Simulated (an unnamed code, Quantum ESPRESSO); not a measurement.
# Zr2CF2 MXene, 1 layer in a field-effect set-up, part 3 of 8

How rigid are the bands of Zr2CF2 MXene, 1 layer under field-effect doping?

Quantum ESPRESSO 7.5; plane-wave DFT, LDA, GBRV ultrasoft pseudopotentials; geometry by the unnamed code with PAW datasets.

So far. Step 3 (Self-consistent run: neutral sheet, no gate): The run needed 26 iterations to bring the estimated error under 1e-07 Ry.

### Step 6. Band structure: neutral sheet, no gate

A bands run reads the converged density and follows the path given under K_POINTS.

File g0.bands.in:

```
&control
  prefix = 'g0.bands'
  outdir = './out'
  pseudo_dir = './pseudo'
  calculation = 'bands'
  tefield = .true.
  dipfield = .true.
/
&system
  ibrav = 0
  nat = 5
  ntyp = 3
  ecutwfc = 40
  ecutrho = 200
  occupations = 'smearing'
  smearing = 'fd'
  degauss = 0.004
  edir = 3
  emaxpos = 0.206122
  eopreg = 0.01
  eamp = 0.0
  nbnd = 27
/
&electrons
  conv_thr = 1e-07
  mixing_beta = 0.4
  electron_maxstep = 120
  mixing_mode = 'local-TF'
/
ATOMIC_SPECIES
  F   18.9984  f_lda_v1.4.uspp.F.UPF
  Zr  91.2240  zr_lda_v1.uspp.F.UPF
  C   12.0110  c_lda_v1.2.uspp.F.UPF
CELL_PARAMETERS angstrom
  3.30349860062807 0.00000000000000 0.00000000000000
  -1.65174930031404 2.86091370951025 0.00000000000000
  0.00000000000000 0.00000000000000 26.59068240360000
ATOMIC_POSITIONS crystal
  F   0.333333333333 0.666666666667 0.403620283929
  Zr  0.666666666667 0.333333333333 0.453705234510
  C   0.000000000000 -0.000000000000 0.500000000222
  Zr  0.333333333333 0.666666666667 0.546294765250
  F   0.666666666667 0.333333333333 0.596379716089
K_POINTS crystal_b
4
  0.0000000000 0.0000000000 0.0000000000 14
  0.5000000000 0.0000000000 0.0000000000 14
  0.3333333333 0.3333333333 0.0000000000 14
  0.0000000000 0.0000000000 0.0000000000 1
```

On the command line:

```bash
$ cp -r out/g0.save out/g0.bands.save
$ cp out/g0.xml out/g0.bands.xml
$ OMP_NUM_THREADS=1 mpirun -n 4 pw.x -nk 4 -in g0.bands.in > g0.bands.out
```

Output:

```text
[banner, memory and clock lines left out]
Program PWSCF v.7.5 starts

          URL

     Presently no symmetry can be used with electric field

     Atomic positions and unit cell read from directory:
     ./out/g0.bands.save/

     G-vector sticks info

     bravais-lattice index     =            0
     lattice parameter (alat)  =       6.2427  a.u.
     unit-cell volume          =    1695.9185 (a.u.)^3
     number of atoms/cell      =            5
     number of atomic types    =            3
     number of electrons       =        42.00
     number of Kohn-Sham states=           27
     kinetic-energy cutoff     =      40.0000  Ry
     charge density cutoff     =     200.0000  Ry
     Exchange-correlation= SLA  PZ   NOGX NOGC
                           (   1   1   0   0   0   0   0)

     celldm(1)=   6.242708  celldm(2)=   0.000000  celldm(3)=   0.000000
     celldm(4)=   0.000000  celldm(5)=   0.000000  celldm(6)=   0.000000

     crystal axes: (cart. coord. in units of alat)
               a(1) = (   1.000000   0.000000   0.000000 )
               a(2) = (  -0.500000   0.866025   0.000000 )
               a(3) = (   0.000000   0.000000   8.049249 )

     reciprocal axes: (cart. coord. in units 2 pi/alat)
               b(1) = (  1.000000  0.577350 -0.000000 )
               b(2) = (  0.000000  1.154701  0.000000 )
               b(3) = (  0.000000 -0.000000  0.124235 )

     PseudoPot. # 1 for F  read from file:
     ./pseudo/f_lda_v1.4.uspp.F.UPF
     Pseudo is Ultrasoft, Zval =  7.0
     Generated by new atomic code, or converted to UPF format
     Using radial grid of  799 points,  4 beta functions with:
                l(1) =   0
                l(2) =   0
                l(3) =   1
                l(4) =   1
     Q(r) pseudized with  8 coefficients,  rinner =    0.950   0.950   0.950

     PseudoPot. # 2 for Zr read from file:
     ./pseudo/zr_lda_v1.uspp.F.UPF
     Pseudo is Ultrasoft + core correction, Zval = 12.0
     Generated by new atomic code, or converted to UPF format
     Using radial grid of  887 points,  6 beta functions with:
                l(1) =   0
                l(2) =   0
                l(3) =   1
                l(4) =   1
                l(5) =   2
                l(6) =   2
     Q(r) pseudized with  6 coefficients,  rinner =    1.200   1.200   1.200
                                                       1.200   1.200

     PseudoPot. # 3 for C  read from file:
     ./pseudo/c_lda_v1.2.uspp.F.UPF
     Pseudo is Ultrasoft + core correction, Zval =  4.0
     Generated by new atomic code, or converted to UPF format
     Using radial grid of  721 points,  4 beta functions with:
                l(1) =   0
                l(2) =   0
                l(3) =   1
                l(4) =   1
     Q(r) pseudized with  8 coefficients,  rinner =    1.100   1.100   1.100

     atomic species   valence    mass     pseudopotential
     F                 7.00    18.99840     F ( 1.00)
     Zr               12.00    91.22400     Zr( 1.00)
     C                 4.00    12.01100     C ( 1.00)

     No symmetry found

   Cartesian axes

     site n.     atom                  positions (alat units)
         1        F      tau(   1) = (  -0.0000000   0.5773503   3.2488401  )
         2        Zr     tau(   2) = (   0.5000000   0.2886751   3.6519863  )
         3        C      tau(   3) = (   0.0000000   0.0000000   4.0246244  )
         4        Zr     tau(   4) = (  -0.0000000   0.5773503   4.3972625  )
         5        F      tau(   5) = (   0.5000000   0.2886751   4.8004088  )

     number of k points=    43  Fermi-Dirac smearing, width (Ry)=  0.0040
                       cart. coord. in units 2pi/alat
        k(    1) = (   0.0000000   0.0000000   0.0000000), wk =   0.0465116
        k(    2) = (   0.0357143   0.0206197   0.0000000), wk =   0.0465116
        k(    3) = (   0.0714286   0.0412393   0.0000000), wk =   0.0465116
        k(    4) = (   0.1071429   0.0618590   0.0000000), wk =   0.0465116
        k(    5) = (   0.1428571   0.0824786   0.0000000), wk =   0.0465116
        k(    6) = (   0.1785714   0.1030983   0.0000000), wk =   0.0465116
        k(    7) = (   0.2142857   0.1237179   0.0000000), wk =   0.0465116
        k(    8) = (   0.2500000   0.1443376   0.0000000), wk =   0.0465116
        k(    9) = (   0.2857143   0.1649572   0.0000000), wk =   0.0465116
        k(   10) = (   0.3214286   0.1855769   0.0000000), wk =   0.0465116
        k(   11) = (   0.3571429   0.2061965   0.0000000), wk =   0.0465116
        k(   12) = (   0.3928571   0.2268162   0.0000000), wk =   0.0465116
        k(   13) = (   0.4285714   0.2474358   0.0000000), wk =   0.0465116
        k(   14) = (   0.4642857   0.2680555   0.0000000), wk =   0.0465116
        k(   15) = (   0.5000000   0.2886751   0.0000000), wk =   0.0465116
        k(   16) = (   0.4880952   0.3092948   0.0000000), wk =   0.0465116
        k(   17) = (   0.4761905   0.3299144   0.0000000), wk =   0.0465116
        k(   18) = (   0.4642857   0.3505341   0.0000000), wk =   0.0465116
        k(   19) = (   0.4523810   0.3711537   0.0000000), wk =   0.0465116
        k(   20) = (   0.4404762   0.3917734   0.0000000), wk =   0.0465116
        k(   21) = (   0.4285714   0.4123930   0.0000000), wk =   0.0465116
        k(   22) = (   0.4166667   0.4330127   0.0000000), wk =   0.0465116
        k(   23) = (   0.4047619   0.4536324   0.0000000), wk =   0.0465116
        k(   24) = (   0.3928571   0.4742520   0.0000000), wk =   0.0465116
        k(   25) = (   0.3809524   0.4948717   0.0000000), wk =   0.0465116
        k(   26) = (   0.3690476   0.5154913   0.0000000), wk =   0.0465116
        k(   27) = (   0.3571429   0.5361110   0.0000000), wk =   0.0465116
        k(   28) = (   0.3452381   0.5567306   0.0000000), wk =   0.0465116
        k(   29) = (   0.3333333   0.5773503   0.0000000), wk =   0.0465116
        k(   30) = (   0.3095238   0.5361110   0.0000000), wk =   0.0465116
        k(   31) = (   0.2857143   0.4948717   0.0000000), wk =   0.0465116
        k(   32) = (   0.2619048   0.4536324   0.0000000), wk =   0.0465116
        k(   33) = (   0.2380952   0.4123930   0.0000000), wk =   0.0465116
        k(   34) = (   0.2142857   0.3711537   0.0000000), wk =   0.0465116
        k(   35) = (   0.1904762   0.3299144   0.0000000), wk =   0.0465116
        k(   36) = (   0.1666667   0.2886751   0.0000000), wk =   0.0465116
        k(   37) = (   0.1428571   0.2474358   0.0000000), wk =   0.0465116
        k(   38) = (   0.1190476   0.2061965   0.0000000), wk =   0.0465116
        k(   39) = (   0.0952381   0.1649572   0.0000000), wk =   0.0465116
[...]
3.6927   3.7433   4.2938

          k = 0.4524 0.3712 0.0000 (  7252 PWs)   bands (ev):

   -49.0500 -49.0179 -27.9676 -27.7776 -27.3452 -27.2535 -27.0571 -27.0334
   -24.4285 -24.3758 -10.0581  -7.5876  -7.3717  -6.8359  -6.8034  -6.7496
    -6.6120  -4.0817  -3.1207  -3.1063  -1.4704   2.4252   2.5083   3.1931
     3.6004   3.7449   4.3124

          k = 0.4405 0.3918 0.0000 (  7246 PWs)   bands (ev):

   -49.0483 -49.0179 -27.9520 -27.7704 -27.3345 -27.2856 -27.0590 -27.0571
   -24.4228 -24.3729 -10.0516  -7.5517  -7.3758  -6.8350  -6.8297  -6.7406
    -6.6072  -4.0692  -3.2301  -3.1092  -1.2772   2.3099   2.4501   3.0655
     3.4794   3.7615   4.3396

          k = 0.4286 0.4124 0.0000 (  7254 PWs)   bands (ev):

   -49.0463 -49.0180 -27.9333 -27.7624 -27.3217 -27.3210 -27.0878 -27.0592
   -24.4164 -24.3699 -10.0449  -7.5113  -7.3761  -6.8592  -6.8342  -6.7302
    -6.6078  -4.0541  -3.3344  -3.1122  -1.0677   2.1172   2.4730   2.9203
     3.3804   3.7506   4.3755

          k = 0.4167 0.4330 0.0000 (  7240 PWs)   bands (ev):

   -49.0440 -49.0182 -27.9117 -27.7540 -27.3587 -27.3072 -27.1184 -27.0634
   -24.4097 -24.3672 -10.0382  -7.4685  -7.3711  -6.8898  -6.8345  -6.7191
    -6.6146  -4.0366  -3.4306  -3.1152  -0.8443   1.9324   2.4823   2.7762
     3.2989   3.7188   4.4214

          k = 0.4048 0.4536 0.0000 (  7232 PWs)   bands (ev):

   -49.0416 -49.0185 -27.8877 -27.7458 -27.3975 -27.2915 -27.1492 -27.0699
   -24.4028 -24.3650 -10.0319  -7.4255  -7.3605  -6.9196  -6.8373  -6.7081
    -6.6273  -4.0165  -3.5175  -3.1177  -0.6086   1.7579   2.4374   2.6792
     3.2317   3.6715   4.4786

          k = 0.3929 0.4743 0.0000 (  7228 PWs)   bands (ev):

   -49.0390 -49.0190 -27.8617 -27.7387 -27.4364 -27.2753 -27.1777 -27.0786
   -24.3962 -24.3636 -10.0263  -7.3847  -7.3442  -6.9466  -6.8453  -6.6978
    -6.6435  -3.9940  -3.5944  -3.1197  -0.3628   1.5960   2.3056   2.6653
     3.1777   3.6122   4.5478

          k = 0.3810 0.4949 0.0000 (  7228 PWs)   bands (ev):

   -49.0363 -49.0198 -27.8343 -27.7334 -27.4738 -27.2614 -27.1999 -27.0896
   -24.3898 -24.3630 -10.0214  -7.3487  -7.3230  -6.9683  -6.8611  -6.6890
    -6.6592  -3.9692  -3.6615  -3.1208  -0.1106   1.4504   2.1340   2.6883
     3.1381   3.5439   4.6284

          k = 0.3690 0.5155 0.0000 (  7200 PWs)   bands (ev):

   -49.0336 -49.0208 -27.8066 -27.7309 -27.5083 -27.2576 -27.2066 -27.1029
   -24.3840 -24.3634 -10.0175  -7.3200  -7.2987  -6.9825  -6.8863  -6.6821
    -6.6707  -3.9420  -3.7196  -3.1212   0.1401   1.3283   1.9496   2.7199
     3.1173   3.4692   4.7188

          k = 0.3571 0.5361 0.0000 (  7184 PWs)   bands (ev):

   -49.0309 -49.0221 -27.7802 -27.7317 -27.5374 -27.2653 -27.1953 -27.1185
   -24.3788 -24.3648 -10.0146  -7.3005  -7.2742  -6.9877  -6.9184  -6.6781
    -6.6763  -3.9127  -3.7695  -3.1209   0.3702   1.2475   1.7602   2.7478
     3.1222   3.3903   4.8165

          k = 0.3452 0.5567 0.0000 (  7170 PWs)   bands (ev):

   -49.0284 -49.0238 -27.7580 -27.7361 -27.5579 -27.2732 -27.1768 -27.1362
   -24.3743 -24.3671 -10.0126  -7.2903  -7.2544  -6.9837  -6.9505  -6.6782
    -6.6757  -3.8815  -3.8123  -3.1202   0.5354   1.2499   1.5695   2.7644
     3.1591   3.3090   4.9186

          k = 0.3333 0.5774 0.0000 (  7176 PWs)   bands (ev):

   -49.0261 -49.0258 -27.7439 -27.7438 -27.5656 -27.2761 -27.1563 -27.1561
   -24.3710 -24.3696 -10.0120  -7.2875  -7.2462  -6.9734  -6.9719  -6.6774
    -6.6760  -3.8488  -3.8487  -3.1199   0.5880   1.3797   1.3798   2.7689
     3.2272   3.2272   5.0215

          k = 0.3095 0.5361 0.0000 (  7190 PWs)   bands (ev):

   -49.0314 -49.0218 -27.7652 -27.7433 -27.5372 -27.2649 -27.2023 -27.1142
   -24.3785 -24.3646 -10.0154  -7.2932  -7.2789  -6.9615  -6.9401  -6.6843
    -6.6732  -3.9048  -3.7793  -3.1230   0.4922   1.0114   1.8653   2.7621
     3.0673   3.4265   4.7941

          k = 0.2857 0.4949 0.0000 (  7200 PWs)   bands (ev):

   -49.0388 -49.0190 -27.7858 -27.7539 -27.4757 -27.2557 -27.2359 -27.0752
   -24.3877 -24.3613 -10.0283  -7.3365  -7.3009  -6.9071  -6.9025  -6.6961
    -6.6766  -3.9395  -3.7059  -3.1373   0.3486   0.6698   2.3817   2.7602
     2.9200   3.6519   4.5371

          k = 0.2619 0.4536 0.0000 (  7222 PWs)   bands (ev):

   -49.0481 -49.0178 -27.7960 -27.7512 -27.4095 -27.3111 -27.1965 -27.0420
   -24.3962 -24.3603 -10.0546  -7.3678  -7.3035  -6.8781  -6.8368  -6.7097
    -6.6912  -3.9519  -3.6289  -3.1685   0.2226   0.3672   2.7396   2.7745
     2.8344   3.8385   4.2661

          k = 0.2381 0.4124 0.0000 (  7246 PWs)   bands (ev):

   -49.0592 -49.0182 -27.7902 -27.7273 -27.4017 -27.3126 -27.1526 -27.0164
   -24.4025 -24.3616 -10.0968  -7.3533  -7.2987  -6.8515  -6.7926  -6.7269
    -6.7049  -3.9403  -3.5489  -3.2182   0.1135   0.1273   2.6566   2.8028
     3.0079   3.9315   3.9754

          k = 0.2143 0.3712 0.0000 (  7258 PWs)   bands (ev):

   -49.0719 -49.0203 -27.7658 -27.6818 -27.4621 -27.2510 -27.1085 -26.9989
   -24.4059 -24.3656 -10.1543  -7.2927  -7.2839  -6.8266  -6.8103  -6.7519
    -6.6778  -3.9047  -3.4728  -3.2774  -0.0844   0.0670   2.5530   2.8323
     3.0165   3.6354   3.8975

          k = 0.1905 0.3299 0.0000 (  7262 PWs)   bands (ev):

   -49.0857 -49.0239 -27.7233 -27.6278 -27.5158 -27.1893 -27.0681 -26.9878
   -24.4065 -24.3731 -10.2240  -7.2556  -7.2019  -6.8541  -6.8200  -6.7754
    -6.6329  -3.8465  -3.4487  -3.2934  -0.2223   0.0440   2.4538   2.8327
     2.8919   3.2526   3.6938

          k = 0.1667 0.2887 0.0000 (  7256 PWs)   bands (ev):

   -49.1001 -49.0288 -27.6656 -27.6382 -27.4854 -27.1340 -27.0366 -26.9780
   -24.4052 -24.3851 -10.3016  -7.2106  -7.1195  -6.8738  -6.8702  -6.7670
    -6.5887  -3.7667  -3.5168  -3.2216  -0.2984   0.0591   2.3397   2.6209
     2.7388   2.9646   3.4054

          k = 0.1429 0.2474 0.0000 (  7236 PWs)   bands (ev):

   -49.1146 -49.0344 -27.6976 -27.5976 -27.3881 -27.0865 -27.0210 -26.9610
   -24.4035 -24.4018 -10.3826  -7.1495  -7.0917  -6.9485  -6.8334  -6.7577
    -6.5448  -3.6640  -3.6106  -3.1273  -0.3135   0.1103   2.0820   2.3567
     2.5330   2.8338   3.2619

          k = 0.1190 0.2062 0.0000 (  7267 PWs)   bands (ev):

   -49.1283 -49.0404 -27.7585 -27.5262 -27.2755 -27.0468 -27.0168 -26.9384
   -24.4245 -24.4016 -10.4632  -7.1018  -7.0917  -7.0146  -6.7710  -6.7575
    -6.5023  -3.7083  -3.5351  -3.0357  -0.2700   0.1907   1.6706   2.2575
     2.3387   2.7679   3.1139

          k = 0.0952 0.1650 0.0000 (  7253 PWs)   bands (ev):

   -49.1407 -49.0462 -27.8129 -27.4594 -27.1622 -27.0145 -27.0134 -26.9174
   -24.4508 -24.4014 -10.5393  -7.1775  -7.0772  -6.9543  -6.7650  -6.7274
    -6.4744  -3.8039  -3.3782  -2.9584  -0.1722   0.2854   1.2816   2.2137
     2.2306   2.7344   2.8654

          k = 0.0714 0.1237 0.0000 (  7249 PWs)   bands (ev):

   -49.1511 -49.0513 -27.8578 -27.4049 -27.0607 -27.0050 -26.9871 -26.9015
   -24.4785 -24.4027 -10.6063  -7.2787  -7.0338  -6.8647  -6.7746  -6.7046
    -6.4805  -3.8927  -3.2012  -2.9023  -0.0293   0.3703   0.9590   2.1924
     2.2185   2.6609   2.7193

          k = 0.0476 0.0825 0.0000 (  7271 PWs)   bands (ev):

   -49.1589 -49.0554 -27.8912 -27.3672 -26.9958 -26.9913 -26.9501 -26.8914
   -24.5036 -24.4048 -10.6593  -7.3652  -6.9613  -6.8079  -6.7598  -6.6942
    -6.5280  -3.9677  -3.0278  -2.8681   0.1372   0.4097   0.7364   2.1252
     2.2698   2.5954   2.7154

          k = 0.0238 0.0412 0.0000 (  7271 PWs)   bands (ev):

   -49.1638 -49.0579 -27.9117 -27.3464 -26.9776 -26.9763 -26.9038 -26.8867
   -24.5212 -24.4067 -10.6935  -7.4228  -6.8710  -6.8081  -6.7096  -6.6901
    -6.6055  -4.0191  -2.8963  -2.8514   0.2833   0.3758   0.6476   2.0057
     2.3458   2.6721   2.7235

          k = 0.0000 0.0000 0.0000 (  7289 PWs)   bands (ev):

   -49.1654 -49.0588 -27.9187 -27.3400 -26.9718 -26.9718 -26.8856 -26.8856
   -24.5277 -24.4074 -10.7053  -7.4430  -6.8104  -6.8104  -6.6892  -6.6892
    -6.6624  -4.0375  -2.8466  -2.8466   0.3445   0.3445   0.6345   1.9477
     2.3885   2.7426   2.7426

     XML data file, pseudopotentials, collected wavefunctions

[key lines of the parts left out:]
Dipole field         -0.0000 Ry au,
```

Numbers from this step:

- valence top, on the run's zero: 0.5880 eV
- conduction bottom, on the run's zero: 0.04404 eV

Band numbers count within the set of bands kept for display. The electronic bands at the labelled points (eV, zero at the Fermi level; # counts the bands kept):

| point | #7 | #8 | #9 | #10 | #11 | #12 | #13 | #14 |
| --- | --- | --- | --- | --- | --- | --- | --- | --- |
| Γ | -4.21 | -3.02 | -3.02 | 0.17 | 0.17 | 0.46 | 1.77 | 2.21 |
| halfway | -3.96 | -3.74 | -3.06 | -1.20 | 1.10 | 1.37 | 2.06 | 2.16 |
| M | -4.28 | -3.28 | -2.98 | -2.11 | 2.19 | 3.06 | 3.18 | 3.25 |
| halfway | -4.21 | -3.61 | -3.29 | -1.02 | 1.76 | 2.31 | 2.60 | 3.12 |
| K | -4.03 | -4.03 | -3.30 | 0.41 | 1.20 | 1.20 | 2.59 | 3.05 |
| halfway | -3.94 | -3.69 | -3.40 | -0.48 | -0.12 | 2.16 | 2.44 | 2.56 |
| Γ | -4.21 | -3.02 | -3.02 | 0.17 | 0.17 | 0.46 | 1.77 | 2.21 |

By band count these two levels touch or overlap: there is no gap, and they are no band edges.

(Continued in part 4 of 8.)

[Logs are printed without paths, hosts, clocks, repeated set-up lines and the standing remarks that a program may print on its own settings, such as how far it seeks lower states.]

[Hosts, paths, dates, database ids (printed as entryN), source tags and the programs' standing remarks are cut or masked in the printed files.]

[Maps of the electrostatic potential energy from the unnamed code leave out the sawtooth potential of an applied field or a dipole correction, so their vacuum need not be flat; planar profiles and work functions include it.]
